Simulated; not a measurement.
# Simulated STM of Rh(110)-(2x1)-Pb surface alloy, part 2 of 3

Wanted: filled- and empty-state images of Rh(110)-(2x1)-Pb surface alloy.

Plane-wave DFT, PBE, built-in PAW (the session's first sound run).

So far, work function, upper face (eV): step 2 (relaxation) 4.11.

## 3. Band densities for the images

This step: plane-wave DFT, PBE, built-in PAW; Tersoff-Hamann images.

In the Tersoff-Hamann model the current follows the density of the states between the Fermi level and the bias, at the tip's place. That density is a faint tail, so the mesh is dense, empty bands are added and converged tightly, and narrow windows give the spectrum.

Contents of input.yaml:

```yaml
crystal:
  lattice:
    - [3.8, 0.0, 0.0]
    - [0.0, 5.374011537, 0.0]
    - [0.0, 0.0, 22.738011537]
  atoms:
    - { symbol: Rh, position: [0.0, 0.0, 0.3738233656] }
    - { symbol: Rh, position: [0.0, 0.5, 0.3738233656] }
    - { symbol: Rh, position: [0.5, 0.25, 0.4329095738] }
    - { symbol: Rh, position: [0.5, 0.75, 0.4329095738] }
    - { symbol: Rh, position: [0.0, 0.0, 0.490626598] }
    - { symbol: Rh, position: [0.0, 0.5, 0.491735608] }
    - { symbol: Rh, position: [0.5, 0.2469208248, 0.5525428137] }
    - { symbol: Rh, position: [0.5, 0.7530791752, 0.5525428137] }
    - { symbol: Rh, position: [0.0, 0.0, 0.60919691] }
    - { symbol: Pb, position: [0.0, 0.5, 0.6322253086] }
kpoints:
  mp_grid: { grid: [16, 12, 1] }
hamiltonian:
  xc: pbe
scf:
  occupations: { method: fermi_dirac, width: 0.05 }
  convergence: { dr2_threshold: 1.0e-09 }
  n_extra_bands: 22
efield:
  axis: 3
  dipole_correction: true
  ramp_position: 0.97
  ramp_width: 0.06
output:
  band_densities:
    - { e_range: [-0.3, 0] }
    - { e_range: [-1.0, 0] }
    - { e_range: [-2.0, 0] }
    - { e_range: [0, 0.3] }
    - { e_range: [0, 1.0] }
    - { e_range: [0, 2.0] }
    - { e_range: [-2.0, -1.8] }
    - { e_range: [-1.8, -1.6] }
    - { e_range: [-1.6, -1.4] }
    - { e_range: [-1.4, -1.2] }
    - { e_range: [-1.2, -1.0] }
    - { e_range: [-1.0, -0.8] }
    - { e_range: [-0.8, -0.6] }
    - { e_range: [-0.6, -0.4] }
    - { e_range: [-0.4, -0.2] }
    - { e_range: [-0.2, 0.0] }
    - { e_range: [0.0, 0.2] }
    - { e_range: [0.2, 0.4] }
    - { e_range: [0.4, 0.6] }
    - { e_range: [0.6, 0.8] }
    - { e_range: [0.8, 1.0] }
    - { e_range: [1.0, 1.2] }
    - { e_range: [1.2, 1.4] }
    - { e_range: [1.4, 1.6] }
    - { e_range: [1.6, 1.8] }
    - { e_range: [1.8, 2.0] }
  band_residual_tolerance: 0.0001
  dos: { projected: true, e_range: [-5, 4] }
  write_potential: true
  write_density: true
  volumetric_format: npy
```

Command:

```console
$ dft run input.yaml --threads 4 --pin off --max-ram 6144MiB --backend cpu --events-out ev --progress --plain --runs-dir out
```

Numbers of over 12 decimals in the logs are rounded to 6 here.

Output:

```text
[...]
Crystal: 10 atoms, lattice volume = 464.338 Å³
Basis set: ecut = 420 eV, 9031 PW (Γ)
Bands: 106, of which v1, the nominal top of the filled ones, is band 84 counted from 1 (83 counted from 0)
Symmetry: 4 space group operations
[...]
k-points: 63 of 192
[...]
SCF iter   1: F=—  HF=-69527.895804 eV  |F-HF|=—  |Δ(HF+E_count)|=         —  Δρ=9.72e-3  dr2=2.57e0  ethr=1.77e-3  p=0.085 e·Å  D=3.32e-2 V/Å  ΔV_dip=-0.75 eV  dr2_dipole=7.62e-1  V_vac-E_F(+/−)=3.71/4.46 eV  ⟨swp⟩=8.6  Hψ=31688  notcnv=0  defer=194
[...]
SCF iter  12: F=-69527.842440 eV  HF=-69527.842440 eV  |F-HF|=3.64e-10  |Δ(HF+E_count)|=   4.90e-9  Δρ=2.24e-7  dr2=5.18e-10  ethr=1.00e-12  p=0.061 e·Å  D=2.37e-2 V/Å  ΔV_dip=-0.54 eV  dr2_dipole=4.84e-11  V_vac-E_F(+/−)=4.11/4.65 eV  ⟨swp⟩=18.2  Hψ=28931  notcnv=0
SCF 1 converged in 12 iterations: F = -69527.842440 eV  dr2 = 5.18e-10
[...]
SCF converged after 12 iterations
Free energy (F): -69527.842440 eV
[...]
Internal energy: -69527.680043 eV  (E = F + TS)
E sigma→0 (E₀):  -69527.761242 eV
Entropy (-TS):   -0.162396 eV (-16.240 meV/atom)
Fermi energy:    3.685075 eV
Dipole field:    D = 0.023710 V/Å  (p = 0.060841 e·Å, saw-weighted, corrected)
Work function:   Φ+ = 4.1114 eV   Φ− = 4.6505 eV
[...]
--- Band table (eV; the first three rows and the last of 63) ---
  k-point 0: bands = [... 80 lower, 3.6914, 3.6992, 3.7051, 3.9242, 3.9575, 4.0760, 4.3327, 4.4648, ... 18 higher]
  k-point 1: bands = [... 80 lower, 3.6475, 3.6808, 3.7689, 3.9204, 3.9745, 4.0149, 4.3302, 4.4264, ... 18 higher]
  k-point 2: bands = [... 80 lower, 3.5956, 3.6963, 3.7921, 3.8072, 3.9273, 4.0636, 4.2209, 4.4183, ... 18 higher]
  k-point 62: bands = [... 80 lower, 2.9657, 3.0789, 3.3959, 3.3993, 3.5018, 3.5835, 3.8233, 4.4872, ... 18 higher]
--- Band densities, each state counted as filled ---
  window                                       electrons  max residual (eV)  cut levels
  e_range: [-0.3, 0]                            5.770833             5.5e-6           0
  e_range: [-1, 0]                             16.635417             5.5e-6           0
  e_range: [-2, 0]                             31.572917             5.5e-6           0
  e_range: [0, 0.3]                             5.125000             2.3e-5           0
  e_range: [0, 1]                              13.250000             4.4e-5           0
  e_range: [0, 2]                              17.145833             5.0e-5           0
  e_range: [-2, -1.8]                           2.989583             2.8e-6           0
  e_range: [-1.8, -1.6]                         3.031250             2.7e-6           0
  e_range: [-1.6, -1.4]                         3.458333             2.8e-6           0
  e_range: [-1.4, -1.2]                         2.812500             2.7e-6           0
  e_range: [-1.2, -1]                           2.645833             2.8e-6           0
  e_range: [-1, -0.8]                           3.375000             2.7e-6           0
  e_range: [-0.8, -0.6]                         2.697917             2.5e-6           0
  e_range: [-0.6, -0.4]                         3.166667             2.7e-6           0
  e_range: [-0.4, -0.2]                         3.270833             2.7e-6           0
  e_range: [-0.2, 0]                            4.125000             5.5e-6           0
  e_range: [0, 0.2]                             3.843750             2.3e-5           0
  e_range: [0.2, 0.4]                           2.843750             1.6e-5           0
  e_range: [0.4, 0.6]                           2.593750             4.4e-5           0
  e_range: [0.6, 0.8]                           2.427083             3.5e-5           0
  e_range: [0.8, 1]                             1.541667             3.8e-5           0
  e_range: [1, 1.2]                             0.781250             5.0e-5           0
  e_range: [1.2, 1.4]                           0.822917             4.4e-5           0
  e_range: [1.4, 1.6]                           0.666667             3.0e-5           0
  e_range: [1.6, 1.8]                           0.916667             3.0e-5           0
  e_range: [1.8, 2]                             0.708333             4.7e-5           0
```

Wall time 2.1 min (4 threads of Arm Neoverse V2, shared host); peak memory 3.4 GiB; 8.4 min of CPU time.

This step gave:

```yaml
energy_at_zero_smearing: -69527.7612 eV
work_function_upper_face: 4.111 eV
work_function_lower_face: 4.650 eV
dipole_along_the_normal: 0.06084 e·Å
decay_constant_at_minus_0p3_v: 1.088 Å⁻¹
decay_constant_at_minus_1_v: 1.145 Å⁻¹
decay_constant_at_minus_2_v: 1.183 Å⁻¹
decay_constant_at_plus_0p3_v: 1.095 Å⁻¹
decay_constant_at_plus_1_v: 1.075 Å⁻¹
decay_constant_at_plus_2_v: 0.8981 Å⁻¹
step_between_the_vacuum_levels: -0.5391 eV
```

Tip height over the top atom over a1 and a2. Constant current at the density 2.571e-04 e/Å^3, sample bias +1 V.

Ten even steps from '0' (2.82 Å) to '9' (3.20 Å):
```
555544332110000001123344555
555544332110000001123344555
555544332110000001123344555
666554432210000001223445566
776665443211000011234456667
887776544321100112344567778
998887654432111123445678889
999988765433222233456788999
999988765433222233456788999
999988765433222233456788999
998887654432111123445678889
887776544321100112344567778
776665443211000011234456667
666554432210000001223445566
555544332110000001123344555
555544332110000001123344555
555544332110000001123344555
555544332210000001223344555
```
Columns: a1 from 0 to 0.963; rows upwards: a2 from 0 to 0.944.

Tip height over the top atom over a1 and a2. Constant current at the density 1.043e-05 e/Å^3, sample bias +1 V.

Ten even steps from '_' (4.44 Å) to '@' (4.57 Å):
```
****++++++==----::....____________....::----==++++++**
****++++++==----::....____________....::----==++++++**
******++++====--::....____________....::--====++++****
##******++++==--::....____________....::--==++++******
######****++====--::..____________..::--====++****####
%%%%%%####**++==--::....________....::--==++**####%%%%
@@@@%%%%####**++==--::....____....::--==++**####%%%%@@
@@@@@@%%%%##**++==--::::........::::--==++**##%%%%@@@@
@@@@@@@@%%##**++==--::::........::::--==++**##%%@@@@@@
@@@@@@%%%%##**++==--::::........::::--==++**##%%%%@@@@
@@@@%%%%####**++==--::....____....::--==++**####%%%%@@
%%%%%%####**++==--::....________....::--==++**####%%%%
######****++====--::..____________..::--====++****####
##******++++==--::....____________....::--==++++******
******++++====--::....____________....::--====++++****
****++++++==----::....____________....::----==++++++**
****++++++==----::....____________....::----==++++++**
****++++++==----::....____________....::----==++++++**
```
Columns: a1 from 0 to 0.963; rows upwards: a2 from 0 to 0.944.

Tip height over the top atom over a1 and a2. Constant current at the density 7.766e-05 e/Å^3, sample bias -0.3 V.

Ten even steps from '_' (2.64 Å) to '@' (3.32 Å):
```
::::::::..........____________________..........::::::
::::::::::::........________________........::::::::::
------------::::::........____........::::::----------
++++++========----::::::::....::::::::----========++++
**********++++++====----------------====++++++********
%%%%########****++++++============++++++****########%%
@@@@@@%%%%%%####******++++++++++++******####%%%%%%@@@@
@@@@@@@@@@%%%%%%####****++++++++****####%%%%%%@@@@@@@@
@@@@@@@@@@@@%%%%####****************####%%%%@@@@@@@@@@
@@@@@@@@@@%%%%%%####****++++++++****####%%%%%%@@@@@@@@
@@@@@@%%%%%%####******++++++++++++******####%%%%%%@@@@
%%%%########****++++++============++++++****########%%
**********++++++====----------------====++++++********
++++++========----::::::::....::::::::----========++++
------------::::::........____........::::::----------
::::::::::::........________________........::::::::::
::::::::..........____________________..........::::::
::::::..........________________________..........::::
```
Columns: a1 from 0 to 0.963; rows upwards: a2 from 0 to 0.944.

Tip height over the top atom over a1 and a2. Constant current at the density 6.500e-06 e/Å^3, sample bias -1 V.

Ten even steps from '0' (4.39 Å) to '9' (4.62 Å):
```
444333221100000000112233344
444443322110000001122334444
555444332211000011223344455
666554433221111112233445566
777665544322211222344556677
888776654433222233445667788
998887765443333334456778889
999988766544333344566788999
999988776554433445567788999
999988766544333344566788999
998887765443333334456778889
888776654433222233445667788
777665544322211222344556677
666554433221111112233445566
555444332211000011223344455
444443322110000001122334444
444333221100000000112233344
444333221100000000112233344
```
Columns: a1 from 0 to 0.963; rows upwards: a2 from 0 to 0.944.

Density over a1 and a2. Constant height 4.5 Å over the top atom, sample bias +0.3 V.

Values in units of 1e-6 e/Å³, 12 rows by 16 columns, each cell a mean:
```
2.9 2.8 2.7 2.6 2.5 2.3 2.2 2.1 2.1 2.2 2.3 2.4 2.5 2.7 2.8 2.9
3.2 3.1 3.0 2.9 2.7 2.6 2.5 2.4 2.4 2.4 2.5 2.6 2.8 3.0 3.1 3.1
3.8 3.7 3.6 3.4 3.3 3.1 2.9 2.9 2.8 2.9 3.0 3.2 3.3 3.5 3.6 3.7
4.3 4.3 4.1 4.0 3.8 3.6 3.4 3.3 3.3 3.4 3.5 3.7 3.8 4.1 4.2 4.3
4.9 4.9 4.7 4.5 4.3 4.1 3.9 3.8 3.8 3.8 4.0 4.2 4.4 4.6 4.8 4.9
5.2 5.1 5.0 4.8 4.5 4.3 4.1 4.0 4.0 4.0 4.2 4.4 4.6 4.9 5.0 5.2
5.0 5.0 4.8 4.6 4.4 4.2 4.0 3.9 3.9 3.9 4.1 4.3 4.5 4.7 4.9 5.0
4.6 4.5 4.4 4.2 4.0 3.8 3.6 3.5 3.5 3.6 3.7 3.9 4.1 4.3 4.5 4.6
3.9 3.8 3.7 3.6 3.4 3.2 3.1 3.0 3.0 3.0 3.1 3.3 3.5 3.6 3.8 3.9
3.4 3.3 3.2 3.1 2.9 2.8 2.6 2.6 2.5 2.6 2.7 2.8 3.0 3.1 3.3 3.4
2.9 2.9 2.8 2.7 2.5 2.4 2.3 2.2 2.2 2.2 2.3 2.4 2.6 2.7 2.8 2.9
2.8 2.7 2.7 2.5 2.4 2.3 2.1 2.1 2.1 2.1 2.2 2.3 2.4 2.6 2.7 2.8
```
Columns: a1 from 0 to 0.963; rows upwards: a2 from 0 to 0.944.

Table of local density of states 4 A over the top atom by energy, zero at the Fermi level; values in e/(Å³ eV):

```
energy (eV)  mean over the cell  over Pb (atom 10)  over Rh (atom 9)
      -1.90              8.1e-6             1.7e-5            4.8e-6
      -1.70              2.0e-5             3.3e-5            1.7e-5
      -1.50              2.2e-5             3.5e-5            2.0e-5
      -1.30              1.2e-5             2.3e-5            1.0e-5
      -1.10              1.1e-5             1.8e-5            1.1e-5
      -0.90              2.1e-5             2.2e-5            3.0e-5
      -0.70              1.6e-5             2.0e-5            1.8e-5
      -0.50              1.3e-5             1.8e-5            1.4e-5
      -0.30              2.0e-5             3.1e-5            1.6e-5
      -0.10              3.4e-5             5.7e-5            2.3e-5
       0.10              4.0e-5             7.3e-5            2.6e-5
       0.30              2.0e-5             2.0e-5            2.8e-5
       0.50              2.7e-5             4.2e-5            2.4e-5
       0.70              2.3e-5             2.9e-5            2.5e-5
       0.90              4.3e-5             3.3e-5            5.9e-5
       1.10              4.7e-5             6.5e-5            4.7e-5
       1.30              1.9e-4             3.2e-4            1.2e-4
       1.50              1.2e-4             1.9e-4            8.2e-5
       1.70              2.8e-4             4.3e-4            1.8e-4
       1.90              2.0e-4             2.9e-4            1.5e-4
```

States from -1 to 0 eV. The planar mean of the window's density by height over the top atom:

```
height over the top atom (Å)  planar mean of the window's density (e/Å³)
                        1.50                                     0.00477
                        1.75                                     0.00291
                        2.00                                     0.00174
                        2.25                                     0.00102
                        2.50                                      5.9e-4
                        2.75                                      3.4e-4
                        3.00                                      2.0e-4
                        3.25                                      1.1e-4
                        3.50                                      6.4e-5
                        3.75                                      3.6e-5
                        4.00                                      2.1e-5
                        4.25                                      1.2e-5
                        4.50                                      6.5e-6
                        4.75                                      3.6e-6
                        5.00                                      2.0e-6
                        5.25                                      1.1e-6
                        5.50                                      6.4e-7
                        5.75                                      3.6e-7
                        6.00                                      2.0e-7
                        6.25                                      1.1e-7
                        6.50                                      6.4e-8
                        6.75                                      3.6e-8
```

Projected DOS per atom over height of the atomic layer and energy from the Fermi level. Layers: Rh2 Rh2 Rh2 Rh2 Rh Pb from below.

Values in states/eV, 22 rows by 6 columns, each cell a mean:
```
0.25 0.23 0.23 0.25 0.23 0.62
0.20 0.25 0.16 0.24 0.19 0.64
0.24 0.23 0.20 0.23 0.18 0.70
0.18 0.16 0.17 0.17 0.14 0.54
0.26 0.21 0.25 0.24 0.25 0.87
0.36 0.30 0.30 0.35 0.34 1.04
0.35 0.28 0.32 0.35 0.40 0.83
0.56 0.71 0.68 0.85 0.71 0.57
1.73 1.76 1.69 1.10 0.96 0.38
2.65 1.83 1.79 1.78 1.96 0.45
2.22 1.68 1.16 2.00 1.77 0.32
2.05 1.44 1.35 1.51 2.32 0.36
1.98 1.09 1.29 1.24 1.90 0.36
2.54 1.11 1.46 1.34 2.42 0.83
1.82 1.40 1.38 1.61 2.06 0.80
2.52 1.92 2.03 2.04 2.17 0.74
1.61 1.40 1.55 1.80 1.50 0.54
1.68 1.85 1.37 1.95 2.63 0.63
1.50 1.83 1.02 1.64 1.40 0.37
0.79 1.35 0.98 1.25 0.81 0.25
0.98 1.71 1.89 1.60 0.76 0.32
0.52 1.57 2.24 1.40 0.61 0.31
```
Columns: height of the atomic layer (Å) from 8.5 to 14.4 (not evenly spaced); rows upwards: energy from the Fermi level (eV) from -4.97 to 3.92.

Band density in the cb plane at fractional x = 0.000, with atoms of Rh and Pb within 0.2 Å of it.

Ten steps, logarithmic in the rise over the least value, from '0' (0.00 Å⁻³) to '9' (0.45 Å⁻³), each cell a mean:
```
00135788862268886325788753100000000000000000
00124666641146664213577532100000000000000000
00122333320023332101344321000000000000000000
00112222210012221000111111100000000000000000
00123455431134543211000111110000000000000000
01235778752257776421101212210000000000000000
01246899973279898531101121211000000000000000
01246889962268887431101212210000000000000000
01234667641145664311001112110000000000000000
00122333310023332100011111100000000000000000
00112222210012221000222211000000000000000000
00123455431134553112455431000000000000000000
00135777752257776324677642100000000000000000
01235799962268986325899753100000000000000000
```
Columns run along c (16.0 Å, from fractional 0.27 to 0.97 of the cell), rows up along b (5.4 Å). Atoms in or near the plane, at fractional coordinates: Rh at (0.37, 0.00), Rh at (0.37, 0.50), Rh at (0.49, 0.00), Rh at (0.49, 0.50), Rh at (0.61, 0.00), Pb at (0.63, 0.50).

Band density in the cb plane at fractional x = 0.000, with atoms of Rh and Pb within 0.2 Å of it.

Ten steps, logarithmic in the rise over the least value, from '0' (0.0 Å⁻³) to '9' (1.3 Å⁻³), each cell a mean:
```
00135888862268886325899863210000000000000000
00124677641146664213688642100000000000000000
00123344320023332101354321100000000000000000
00112333210012221000122111100000000000000000
00123555531134554210001111110000000000000000
00135788852257776321001211210000000000000000
00135799962268887421001221210000000000000000
00135789862268886421001211210000000000000000
00124677641146665311001212110000000000000000
00123344320023332100111111100000000000000000
00112333210012221001233221100000000000000000
00123555531134543112566532100000000000000000
00135788852257775224788753100000000000000000
00135899963258886336899864210000000000000000
```
Columns run along c (16.0 Å, from fractional 0.27 to 0.97 of the cell), rows up along b (5.4 Å). Atoms in or near the plane, at fractional coordinates: Rh at (0.37, 0.00), Rh at (0.37, 0.50), Rh at (0.49, 0.00), Rh at (0.49, 0.50), Rh at (0.61, 0.00), Pb at (0.63, 0.50).

Band density in the cb plane at fractional x = 0.000, with atoms of Rh and Pb within 0.2 Å of it.

Ten steps, logarithmic in the rise over the least value, from '0' (0.0 Å⁻³) to '9' (2.4 Å⁻³), each cell a mean:
```
00135899863368886335899863210000000000000000
00124677742246665224677643100000000000000000
00123444321123332112345432100000000000000000
00123443210022332111222222110000000000000000
00124566531135554211111222210000000000000000
00125788853257776421102222210000000000000000
00135899963368987421102222211000000000000000
00135899863368887421102222211000000000000000
00124677742246665321111222210000000000000000
00123444321123433211122222110000000000000000
00123443210023332101233322100000000000000000
00124565531235553113566542100000000000000000
00125788853257785325788753100000000000000000
00135799863358985336899864210000000000000000
```
Columns run along c (16.0 Å, from fractional 0.27 to 0.97 of the cell), rows up along b (5.4 Å). Atoms in or near the plane, at fractional coordinates: Rh at (0.37, 0.00), Rh at (0.37, 0.50), Rh at (0.49, 0.00), Rh at (0.49, 0.50), Rh at (0.61, 0.00), Pb at (0.63, 0.50).

By hand: a state at energy E under a flat barrier decays with κ = 0.512 √(barrier in eV) Å⁻¹. For the window at +0.3 V the mean barrier is 4.11 − (+0.15) = 3.96 eV, so κ = 1.02 Å⁻¹ for states at the zone centre; the fit gives 1.09 Å⁻¹. It is larger, as for states with momentum along the surface, which decay faster.

Over the biases and setpoints the corrugation runs from 0.13 to 0.77 Å.

(Continued in part 3 of 3.)

[Logs are printed without paths, hosts, clocks, repeated set-up lines and the standing remarks that a program may print on its own settings, such as how far it seeks lower states.]

[Hosts, paths, dates, database ids (printed as entryN), source tags and the programs' standing remarks are cut or masked in the printed files.]
